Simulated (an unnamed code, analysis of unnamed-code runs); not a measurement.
**Can an added electron hop between Ni atoms in Ni2P2O7 (C2/m)?**

Aim: the energy barrier that a trapped electron meets when it moves from one Ni atom to another one nearby in Ni2P2O7 (C2/m). The model is a cell of 88 host atoms.

Method: plane-wave PAW DFT, PBEsol+U; relaxation of all atoms of a supercell at fixed charge in a uniform background; PAW set soft_1, in the unnamed code.

### Step 1. The structure

The cell holds 88 atoms: 16 Ni, 16 P and 56 O. Its edges and angles: a = 10.450 Å, b = 10.450 Å, c = 8.936 Å, α = 97.7°, β = 97.7°, γ = 104.3°. It derives from Ni2P2O7 (space group C2/m). Nearest the centre at fractional (0.343, 0.657, 0.000): O31 at 1.91 Å, O41 at 1.91 Å, O39 at 2.05 Å, O29 at 2.05 Å, Ni35 at 2.23 Å, Ni24 at 2.23 Å, P37 at 2.32 Å, P25 at 2.32 Å.

Hubbard terms: Ni d 5.0 eV. They were chosen, not fitted, to curb self-interaction in the shells named, the trial site's among them. The two sites are Ni24 and Ni35. The cell's shortest repeat is 8.9 Å. The host's moments were started antiferromagnetic in the unit cell, high spin; both sites carry the same spin direction.

### Step 2. The cell without the carrier

The neutral cell is relaxed first, from small random displacements, so that bond lengths and moments with the carrier can be set beside those of a relaxed cell without it.

neutral.relax/input.yaml reads:

```yaml
crystal:
  lattice:
    - [6.41278138, -8.25047767, 0.00100909]
    - [6.41278138, 8.25047767, 0.00100909]
    - [-1.95584229, 0.0, 8.71927883]
  atoms:
    - { symbol: Ni, position: [0.156728, 0.343272, 0.25], spin: 2.0 }
    - { symbol: Ni, position: [0.343272, 0.156728, 0.25], spin: -2.0 }
    - { symbol: P, position: [0.388854, 0.388854, 0.046492] }
    - { symbol: P, position: [0.111146, 0.111146, 0.453508] }
    - { symbol: O, position: [0.0, 0.0, 0.0] }
    - { symbol: O, position: [0.309124, 0.309124, 0.390703] }
    - { symbol: O, position: [0.190876, 0.190876, 0.109297] }
    - { symbol: O, position: [0.193302, 0.037775, 0.361106] }
    - { symbol: O, position: [0.462225, 0.306698, 0.138894] }
    - { symbol: O, position: [0.306698, 0.462225, 0.138894] }
    - { symbol: O, position: [0.037775, 0.193302, 0.361106] }
    - { symbol: Ni, position: [0.156728, 0.343272, 0.75], spin: 2.0 }
    - { symbol: Ni, position: [0.343272, 0.156728, 0.75], spin: -2.0 }
    - { symbol: P, position: [0.388854, 0.388854, 0.546492] }
    - { symbol: P, position: [0.111146, 0.111146, 0.953508] }
    - { symbol: O, position: [0.0, 0.0, 0.5] }
    - { symbol: O, position: [0.309124, 0.309124, 0.890703] }
    - { symbol: O, position: [0.190876, 0.190876, 0.609297] }
    - { symbol: O, position: [0.193302, 0.037775, 0.861106] }
    - { symbol: O, position: [0.462225, 0.306698, 0.638894] }
    - { symbol: O, position: [0.306698, 0.462225, 0.638894] }
    - { symbol: O, position: [0.037775, 0.193302, 0.861106] }
    - { symbol: Ni, position: [0.156728, 0.843272, 0.25], spin: 2.0 }
    - { symbol: Ni, position: [0.343272, 0.656728, 0.25], spin: -2.0 }
    - { symbol: P, position: [0.388854, 0.888854, 0.046492] }
    - { symbol: P, position: [0.111146, 0.611146, 0.453508] }
    - { symbol: O, position: [0.0, 0.5, 0.0] }
    - { symbol: O, position: [0.309124, 0.809124, 0.390703] }
    - { symbol: O, position: [0.190876, 0.690876, 0.109297] }
    - { symbol: O, position: [0.193302, 0.537775, 0.361106] }
    - { symbol: O, position: [0.462225, 0.806698, 0.138894] }
    - { symbol: O, position: [0.306698, 0.962225, 0.138894] }
    - { symbol: O, position: [0.037775, 0.693302, 0.361106] }
    - { symbol: Ni, position: [0.156728, 0.843272, 0.75], spin: 2.0 }
    - { symbol: Ni, position: [0.343272, 0.656728, 0.75], spin: -2.0 }
    - { symbol: P, position: [0.388854, 0.888854, 0.546492] }
    - { symbol: P, position: [0.111146, 0.611146, 0.953508] }
    - { symbol: O, position: [0.0, 0.5, 0.5] }
    - { symbol: O, position: [0.309124, 0.809124, 0.890703] }
    - { symbol: O, position: [0.190876, 0.690876, 0.609297] }
    - { symbol: O, position: [0.193302, 0.537775, 0.861106] }
    - { symbol: O, position: [0.462225, 0.806698, 0.638894] }
    - { symbol: O, position: [0.306698, 0.962225, 0.638894] }
    - { symbol: O, position: [0.037775, 0.693302, 0.861106] }
    - { symbol: Ni, position: [0.656728, 0.343272, 0.25], spin: 2.0 }
    - { symbol: Ni, position: [0.843272, 0.156728, 0.25], spin: -2.0 }
    - { symbol: P, position: [0.888854, 0.388854, 0.046492] }
    - { symbol: P, position: [0.611146, 0.111146, 0.453508] }
    - { symbol: O, position: [0.5, 0.0, 0.0] }
    - { symbol: O, position: [0.809124, 0.309124, 0.390703] }
    - { symbol: O, position: [0.690876, 0.190876, 0.109297] }
    - { symbol: O, position: [0.693302, 0.037775, 0.361106] }
    - { symbol: O, position: [0.962225, 0.306698, 0.138894] }
    - { symbol: O, position: [0.806698, 0.462225, 0.138894] }
    - { symbol: O, position: [0.537775, 0.193302, 0.361106] }
    - { symbol: Ni, position: [0.656728, 0.343272, 0.75], spin: 2.0 }
    - { symbol: Ni, position: [0.843272, 0.156728, 0.75], spin: -2.0 }
    - { symbol: P, position: [0.888854, 0.388854, 0.546492] }
    - { symbol: P, position: [0.611146, 0.111146, 0.953508] }
    - { symbol: O, position: [0.5, 0.0, 0.5] }
    - { symbol: O, position: [0.809124, 0.309124, 0.890703] }
    - { symbol: O, position: [0.690876, 0.190876, 0.609297] }
    - { symbol: O, position: [0.693302, 0.037775, 0.861106] }
    - { symbol: O, position: [0.962225, 0.306698, 0.638894] }
    - { symbol: O, position: [0.806698, 0.462225, 0.638894] }
    - { symbol: O, position: [0.537775, 0.193302, 0.861106] }
    - { symbol: Ni, position: [0.656728, 0.843272, 0.25], spin: 2.0 }
    - { symbol: Ni, position: [0.843272, 0.656728, 0.25], spin: -2.0 }
    - { symbol: P, position: [0.888854, 0.888854, 0.046492] }
    - { symbol: P, position: [0.611146, 0.611146, 0.453508] }
    - { symbol: O, position: [0.5, 0.5, 0.0] }
    - { symbol: O, position: [0.809124, 0.809124, 0.390703] }
    - { symbol: O, position: [0.690876, 0.690876, 0.109297] }
    - { symbol: O, position: [0.693302, 0.537775, 0.361106] }
    - { symbol: O, position: [0.962225, 0.806698, 0.138894] }
    - { symbol: O, position: [0.806698, 0.962225, 0.138894] }
    - { symbol: O, position: [0.537775, 0.693302, 0.361106] }
    - { symbol: Ni, position: [0.656728, 0.843272, 0.75], spin: 2.0 }
    - { symbol: Ni, position: [0.843272, 0.656728, 0.75], spin: -2.0 }
    - { symbol: P, position: [0.888854, 0.888854, 0.546492] }
    - { symbol: P, position: [0.611146, 0.611146, 0.953508] }
    - { symbol: O, position: [0.5, 0.5, 0.5] }
    - { symbol: O, position: [0.809124, 0.809124, 0.890703] }
    - { symbol: O, position: [0.690876, 0.690876, 0.609297] }
    - { symbol: O, position: [0.693302, 0.537775, 0.861106] }
    - { symbol: O, position: [0.962225, 0.806698, 0.638894] }
    - { symbol: O, position: [0.806698, 0.962225, 0.638894] }
    - { symbol: O, position: [0.537775, 0.693302, 0.861106] }
basis:
  ecutwfc: 420
  xc_grid: 2
hamiltonian:
  xc: pbesol
  hubbard:
    sites: [{ species: Ni, l: d, u_eff: 5.0 }]
    projectors: ortho-atomic
  pseudopotentials: { kind: paw, paw: { folder: soft_1 }, xc_functional: pbe }
kpoints:
  mp_grid: { grid: [1, 1, 1] }
magnetization:
  spin_polarized: true
  initial_magnetization: 0
  spin_locking: { lock_magnetization: hard }
scf:
  occupations: { method: fermi_dirac, width: 0.01 }
  max_iter: 120
  lower_state_search: "off"
output:
  forces: true
relax:
  f_tol: 0.02
  max_steps: 70
  random_displacement: { amplitude: 0.04, seed: 2515 }
checkpoint:
  write: "../neutral.relax.run"
  compress: false
  write_wavefunctions: true
  write_every: 100000
```

Run with:

```bash
> dft run input.yaml --threads 8 --pin off --max-ram 18841MiB --backend cpu --events-out ev --progress --plain --runs-dir out
```

Numbers of over 12 decimals in the logs are rounded to 6 here.

Log:

```text
[... repeated set-up lines and file paths are left out, and long positions are rounded to six places ...]
Engine: dft, aarch64-unknown-linux-gnu
Pseudopotentials: kind: paw
Pseudopotential: Ni, paw, valence charge 18, recommended cutoff 420 eV (normal), soft_1/Ni.paw
Pseudopotential: P, paw, valence charge 5, recommended cutoff 420 eV (normal), soft_1/P.paw
Pseudopotential: O, paw, valence charge 6, recommended cutoff 420 eV (normal), soft_1/O.paw
Functional definition: PBEsol
  exchange = pbesol_x
  correlation = pbesol_c
Crystal: 88 atoms, lattice volume = 922.681 Å³
Basis set: ecut = 420 eV, 18077 PW (Γ), exchange–correlation on 144×144×120 points (8 copies of the dense FFT grid, shifted against one another)
Bands: 440, of which v1, the nominal top of the filled ones, is band 352 counted from 1 (351 counted from 0)
Symmetry: 1 space group operations
k-points: 1
Non-local potential: Ni, projectors of the file, l = 0: 3, l = 1: 2, l = 2: 3, l = 3: 1
Non-local potential: P, projectors of the file, l = 0: 2, l = 1: 2, l = 2: 1
Non-local potential: O, projectors of the file, l = 0: 2, l = 1: 2, l = 2: 1
PAW form: soft (Blöchl's): semilocal exchange-correlation on the pseudo side does not see the compensation charge
PAW frozen core: Ni, regenerated for the run's functional, and the local potential with it (the file was generated under x = pbe(κ = 0.804, μ = 0.219515), c = pbe(β = 0.066725))
PAW frozen core: P, regenerated for the run's functional, and the local potential with it (the file was generated under x = pbe(κ = 0.804, μ = 0.219515), c = pbe(β = 0.066725))
[...]
atom  35  Ni    -0.00212862     0.00263621     0.00100616
  [... 1 atom left out ...]
  atom  37  P     -0.00237485     0.00442076     0.00209642
  [... 1 atom left out ...]
  atom  39  O     -0.00094060    -0.00362211    -0.00241123
  [... 1 atom left out ...]
  atom  41  O      0.00161200    -0.00241989    -0.00084270
  [... 46 atoms left out ...]
  atom  88  O     -0.00107865    -0.00057859    -0.00142183
  max |Σ_I F_I| component: 6.36e-5 eV/Å
--- Band table (eV) ---
  k-point 0 ↑: bands = ["-96.5153", "-96.5140", "-96.5135", "-96.5128", [... 432 left out ...] "17.3867", "17.3875", "17.6821", "17.6825"]
  k-point 0 ↓: bands = ["-96.5170", "-96.5160", "-96.5157", "-96.5134", [... 432 left out ...] "17.3868", "17.3875", "17.6822", "17.6828"]
Occupation matrices written to <dir>
--- Relaxed structure (5 steps of the walk, 5 accepted, 0 SCFs on fresh bases) ---
  F+E_penalty+E_count = -136117.69803391 eV   max|allowed force component| = 7.997e-3 eV/Å
  atoms:
    - { symbol: Ni, position: [0.157320, 0.343424, 0.249911] }
    - { symbol: Ni, position: [0.344046, 0.156639, 0.249856] }
    [... 7 atoms left out ...]
    - { symbol: O, position: [0.307854, 0.462364, 0.138483] }
    [... 13 atoms left out ...]
    - { symbol: Ni, position: [0.343986, 0.656633, 0.249907] }
    - { symbol: P, position: [0.389444, 0.888691, 0.046238] }
    [... 3 atoms left out ...]
    - { symbol: O, position: [0.191218, 0.690617, 0.109140] }
    [... 1 atom left out ...]
    - { symbol: O, position: [0.462610, 0.806568, 0.138719] }
    [... 3 atoms left out ...]
    - { symbol: Ni, position: [0.343880, 0.656393, 0.749889] }
    [... 1 atom left out ...]
    - { symbol: P, position: [0.111553, 0.611083, 0.953475] }
    [... 1 atom left out ...]
    - { symbol: O, position: [0.309672, 0.808968, 0.890703] }
    [... 1 atom left out ...]
    - { symbol: O, position: [0.193461, 0.537581, 0.861106] }
    [... 46 atoms left out ...]
    - { symbol: O, position: [0.538371, 0.692931, 0.861041] }
[key lines of the parts left out:]
SCF converged after 4 iterations
Magnetization: 0.0000 μB (352.0000 up, 352.0000 down)
Free energy (F): -136117.698034 eV
Fermi energy:    8.495904 (↑ 8.495518, ↓ 8.496325) eV
```

Run time: 97 s. Hardware: 8 threads of Arm Neoverse V1, shared host; peak memory 2.6 GiB; 12 min of CPU time.

The largest displacement from an ideal site is 0.021 Å.

[end of part 1 of 3]

[Logs are printed without paths, hosts, clocks, repeated set-up lines and the standing remarks that a program may print on its own settings, such as how far it seeks lower states.]

[Hosts, paths, dates, database ids (printed as entryN), source tags and the programs' standing remarks are cut or masked in the printed files.]
